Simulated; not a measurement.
# Pb (Fm-3m) as a conductor: channels at the Fermi level, part 3 of 3

Aim: how many channels does Pb (Fm-3m) offer at the Fermi level, and how does that depend on direction?

unnamed code; plane-wave DFT, PBE, PAW files; ballistic transport by layer matching (Landauer), zero bias.

So far. Step 5 (Current along the normal of (111)): The ballistic conductance of the lead is 9.2e14 S/m², 4.4 % over the 8.8e14 S/m² of the last finished run, within the error estimates, leads' steps apart, of 7.4 and 5 %.

## 9. Transmission mesh of span 130 Å: output.transmission.kmesh = [46, 46]

This rung of the mesh ladder takes 46×46 points.

input.yaml

```yaml
crystal:
  lattice:
    - [3.5007442523, 0.0, 0.0]
    - [-1.7503721261, 3.0317334546, 0.0]
    - [1.7503721261, -1.0105778182, 2.8583457127]
  atoms:
    - { symbol: Pb, position: [0.0, 0.0, 0.0] }
hamiltonian:
  xc: pbe
scf:
  occupations: { method: methfessel_paxton, width: 0.1 }
kpoints:
  mp_grid: { grid: [14, 14, 14] }
output:
  transmission:
    leads: [[0, 0]]
    kmesh: [46, 46]
    e_range: [-0.27, 0.27]
    de: 0.036
```

The run is started by

```
dft run input.yaml --threads 4 --pin off --max-ram 14336MiB --backend cpu --events-out ev --progress --plain --runs-dir out
```

Numbers of over 12 decimals in the logs are rounded to 6 here.

Log:

```text
[...]
Crystal: 1 atoms, lattice volume = 30.337 Å³
Basis set: ecut = 420 eV, 609 PW (Γ)
Bands: 11, of which v1, the nominal top of the filled ones, is band 7 counted from 1 (6 counted from 0)
Symmetry: 48 space group operations
[...]
k-points: 104 of 2744
[...]
SCF iter   1: F=—  HF=-11906.406691 eV  |F-HF|=—  |Δ(HF+E_count)|=         —  Δρ=5.23e-4  dr2=4.75e-5  ethr=1.77e-3  ⟨swp⟩=5.6  Hψ=7526  notcnv=0
[...]
SCF iter   5: F=-11906.406309 eV  HF=-11906.406309 eV  |F-HF|=4.71e-8  |Δ(HF+E_count)|=   2.01e-7  S|Δr|=    0.00e0  Δρ=1.03e-5  dr2=4.22e-8  ethr=7.14e-10  ⟨swp⟩=4.2  Hψ=4344  notcnv=0
SCF 1 converged in 5 iterations: F = -11906.406309 eV  dr2 = 4.22e-8
[...]
transmission: 80 of 800 steps passed
transmission: 160 of 800 steps passed
[...]
transmission: 800 of 800 steps passed
SCF converged after 5 iterations
[...]
Free energy (F): -11906.406309 eV
[...]
Internal energy: -11906.406316 eV  (E = F + TS)
E sigma→0 (E₀):  -11906.406311 eV
Entropy (-TS):   0.000007 eV (0.007 meV/atom)
Fermi energy:    11.004837 eV
[...]
--- Band table (eV; the first three rows and the last of 104) ---
  k-point 0: bands = [... 3 lower, -5.9804, -5.9804, -0.7852, 18.3756, 18.3756, 18.3756, 20.7100, 22.2997]
  k-point 1: bands = [... 3 lower, -5.9809, -5.9809, -0.6870, 17.1813, 18.2515, 18.2515, 20.4829, 22.8263]
  k-point 2: bands = [... 3 lower, -5.9783, -5.9783, -0.3919, 15.0126, 17.9364, 17.9364, 20.2030, 23.6201]
  k-point 103: bands = [... 3 lower, -5.9281, -5.8119, 4.3576, 9.1066, 10.1181, 11.2842, 21.1852, 22.0226]
--- Transmission ---
  basis      : 91 plane waves across, 4 finite elements along
  points     : 200, standing for a mesh of 46 x 46
[...]
crystal 0  : Pb1, at the sites [0, 0], period 2.8583 Å: whole cells are its period
[...]
filled         : 8.9 meV over the level at which it is neutral
    channels       : 1.259452e0 a spin
[...]
slowest decay  : 0.0062 /Å at (0.4783, 0.0000)
```

The job ended after 45 s (4 threads of Arm Neoverse V1, shared host; peak memory 0.35 GiB; 2.8 min of CPU time).

Numbers from this step:

```
ballistic conductance of the lead          : 9.34e14 S/m²
estimated errors of the lead's conductance : 0, 1.7, 0 % (band edges, k-mesh, distance from neutral)
lead conductance per cell                  : 1.280 G₀
```

Per spin. Open channels, zone mean, lead against energy, zero at the Fermi level:

```
energy (eV)  open channels, zone mean, lead
     -0.270                            1.25
     -0.234                            1.27
     -0.198                            1.26
     -0.162                            1.26
     -0.126                            1.30
     -0.090                            1.29
     -0.054                            1.27
     -0.018                            1.28
      0.018                            1.26
      0.054                            1.29
      0.090                            1.28
      0.126                            1.29
      0.162                            1.29
      0.198                            1.31
      0.234                            1.32
      0.270                            1.32
```

Open channels over k1 and k2. At -0.0180 eV from the Fermi level (the log's summary may quote the solved energy on the other side of it).

Values, 12 rows by 16 columns, each cell a mean:
```
0.73 1.00 1.00 1.11 1.11 1.17 1.06 1.00 0.66 0.39 1.02 1.57 1.74 1.61 1.35 0.22
1.00 1.05 1.62 1.98 1.98 1.87 1.97 1.78 1.36 1.07 1.08 1.48 1.42 1.60 1.43 1.35
1.00 1.49 2.00 2.00 1.61 1.03 1.19 1.62 1.95 1.88 1.45 1.11 1.71 1.67 1.69 1.65
1.00 1.43 1.92 1.29 1.02 1.00 1.00 1.00 1.09 1.29 1.69 1.51 1.11 1.32 1.61 1.41
1.00 1.41 1.96 1.21 1.00 1.00 1.00 1.00 1.00 1.00 1.00 1.66 1.85 1.08 0.97 0.46
0.64 1.06 1.84 1.84 1.09 1.00 1.00 1.00 1.00 1.00 1.00 1.13 1.95 1.75 1.00 0.49
0.25 0.89 1.26 1.97 1.60 1.00 1.00 1.00 1.00 1.00 1.00 1.00 1.40 2.00 1.43 1.00
0.89 1.02 1.02 1.36 1.93 1.21 1.00 1.00 1.00 1.00 1.00 1.00 1.01 1.64 1.85 1.00
1.20 1.75 1.44 1.27 1.11 1.78 1.71 1.39 1.09 1.00 1.00 1.02 1.38 1.89 1.78 1.00
1.28 1.94 1.56 1.90 1.47 1.08 1.50 1.94 1.96 1.55 1.20 1.52 2.00 2.00 1.71 1.00
0.97 1.64 1.36 1.67 1.40 1.46 0.96 1.06 1.34 1.68 1.93 1.78 1.92 1.56 1.05 1.00
0.08 0.76 1.27 1.48 1.44 1.10 0.50 0.39 0.65 0.99 1.00 1.00 1.00 1.00 1.00 0.73
```
Columns: k1 (b1) from -0.5 to 0.478; rows upwards: k2 (b2) from -0.5 to 0.478.

K parallel (0, 0); listed up to 1.5 Å⁻¹. The Im kz of the slowest decaying states by energy, zero at the Fermi level:

```
energy (eV)  decay 1 (Å⁻¹)  decay 2 (Å⁻¹)  decay 3 (Å⁻¹)
     -0.270           1.08           1.40           1.49
     -0.234           1.08           1.39           1.49
     -0.198           1.08           1.39           1.49
     -0.162           1.08           1.39           1.48
     -0.126           1.08           1.39           1.48
     -0.090           1.07           1.39           1.48
     -0.054           1.07           1.39           1.48
     -0.018           1.07           1.39           1.47
      0.018           1.07           1.39           1.47
      0.054           1.06           1.39           1.47
      0.090           1.06           1.39           1.47
      0.126           1.06           1.39           1.46
      0.162           1.06           1.39           1.46
      0.198           1.05           1.39           1.46
      0.234           1.05           1.39           1.46
      0.270           1.05           1.39           1.46
```

## 10. Conductance against the mesh

This step: plane-wave DFT, PBE, PAW files; ballistic transport by layer matching (Landauer), zero bias; conductance against the mesh across the current.

Table of ballistic conductance of the lead by span of the mesh:

```
span of the mesh (Å)  ballistic conductance of the lead (S/m²)
                20.0                                    8.9e14
                40.0                                    9.2e14
                70.0                                    9.2e14
               130.0                                    9.3e14
```

## 11. What came out

- Sharvin conductance along the normal of (100): 9.9e14 S/m²
- Sharvin conductance along the normal of (110): 8.8e14 S/m²
- Sharvin conductance along the normal of (111): 9.2e14 S/m²
- DOS at the Fermi level per atom: 0.504 states/eV an atom
- r.m.s. Fermi speed: 1.4e6 m/s
- resistivity × relaxation time: 5.5e-22 Ω m s

Pb (Fm-3m) conducts ballistically at 0.88 to 0.99×10¹⁵ S/m², near copper's free-electron value, G0 k_F²/4π = 1.14×10¹⁵ S/m² for k_F = 1.36 Å⁻¹. The mean over these directions is 0.93×10¹⁵ S/m²; for a spherical Fermi surface 3/(4 G/A) would give ρλ = 8.1×10⁻¹⁶ Ω m², and narrow wires want a small ρλ. The best direction conducts 12 % more than the worst; with an error estimate of up to 7.4 % on each value, that isn't resolved. This Fermi surface has several sheets, so the spherical formula is a guide alone. With the measured resistivity, 21.3 µΩ cm at 300 K (CRC Handbook of Chemistry and Physics, 84th ed., 2003, Electrical Resistivity of Pure Metals), ρτ gives a relaxation time of 2.6 fs and a mean free path near 3.7 nm. A ballistic conductance counts channels; it says nothing of how often electrons scatter. Spin-orbit coupling is left out, which matters for Pb.

[Logs are printed without paths, hosts, clocks, repeated set-up lines and the standing remarks that a program may print on its own settings, such as how far it seeks lower states.]

[Hosts, paths, dates, database ids (printed as entryN), source tags and the programs' standing remarks are cut or masked in the printed files.]
